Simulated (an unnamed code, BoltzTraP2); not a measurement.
## LiCuBr2 (invented, CuAu-ordered zincblende type): gap and masses at several levels of theory: cost of one run

unnamed code; DFT PBE, spin-orbit coupling, plane waves, PAW. The cell holds 4 atoms.

The input, input.yaml:

```yaml
crystal:
  lattice:
    - [4.0345694309, 0.0, 0.0]
    - [0.0, 4.0345694309, 0.0]
    - [0.0, 0.0, 5.6450320083]
  atoms:
    - { symbol: Li, position: [0.0, 0.0, 0.0] }
    - { symbol: Cu, position: [0.5, 0.5, 0.5] }
    - { symbol: Br, position: [0.0, 0.5, 0.2611053119] }
    - { symbol: Br, position: [0.5, 0.0, 0.7388946881] }
kpoints:
  mp_grid: { grid: [8, 8, 6] }
hamiltonian:
  xc: pbe
  pseudopotentials: { kind: paw_fr }
scf:
  occupations: { method: gaussian, width: 0.01 }
output:
  forces: true
  stress: true
  eigenvalues: true
  populations: true
magnetization:
  noncollinear: true
  spin_orbit: true
```

Command:

```bash
$ dft run input.yaml --threads 2 --pin off --max-ram 5120MiB --backend cpu --events-out ev --progress --plain --runs-dir out
```

The cutoff in use is 420 eV. For reference, a run of the same kind (4 atoms, 60 k-points, 22 bands and 1,811 plane waves; 8 SCF cycles) took 13 s and 0.39 GiB on the same hardware.

Q: Estimate wall time and peak memory on 2 threads of Arm Neoverse N1, shared host.

A cutoff of 420 eV is a sphere of radius 10.5 Å⁻¹, so a cell of 92 Å³ holds about V·G³/6π² = 1,796 plane waves. Symmetry cuts the 8×8×6 mesh from 384 to 60 points. The run has 60 k-points, 44 bands, 1,811 plane waves and two-component spinors. Taking the work of a cycle as k-points × spins × bands × plane waves, that is 4 times the reference, or 52 s at the reference's 8 cycles. The run needed 9 SCF cycles, which makes it about 58 s. One copy of the wavefunctions takes 0.14 GiB at 16 bytes a coefficient, against 0.036 GiB in the reference; grids, projectors and work arrays come on top. Measured: about 75 s, with a peak of 0.77 GiB. The run took longer than the estimate, which leaves out the steps that grow as the square of the band count.

[Launcher and loader lines and one remark on files are left out of these logs.]

[Logs are printed without paths, hosts, clocks, repeated set-up lines and the standing remarks that a program may print on its own settings, such as how far it seeks lower states.]

[Hosts, paths, dates, database ids (printed as entryN), source tags and the programs' standing remarks are cut or masked in the printed files.]
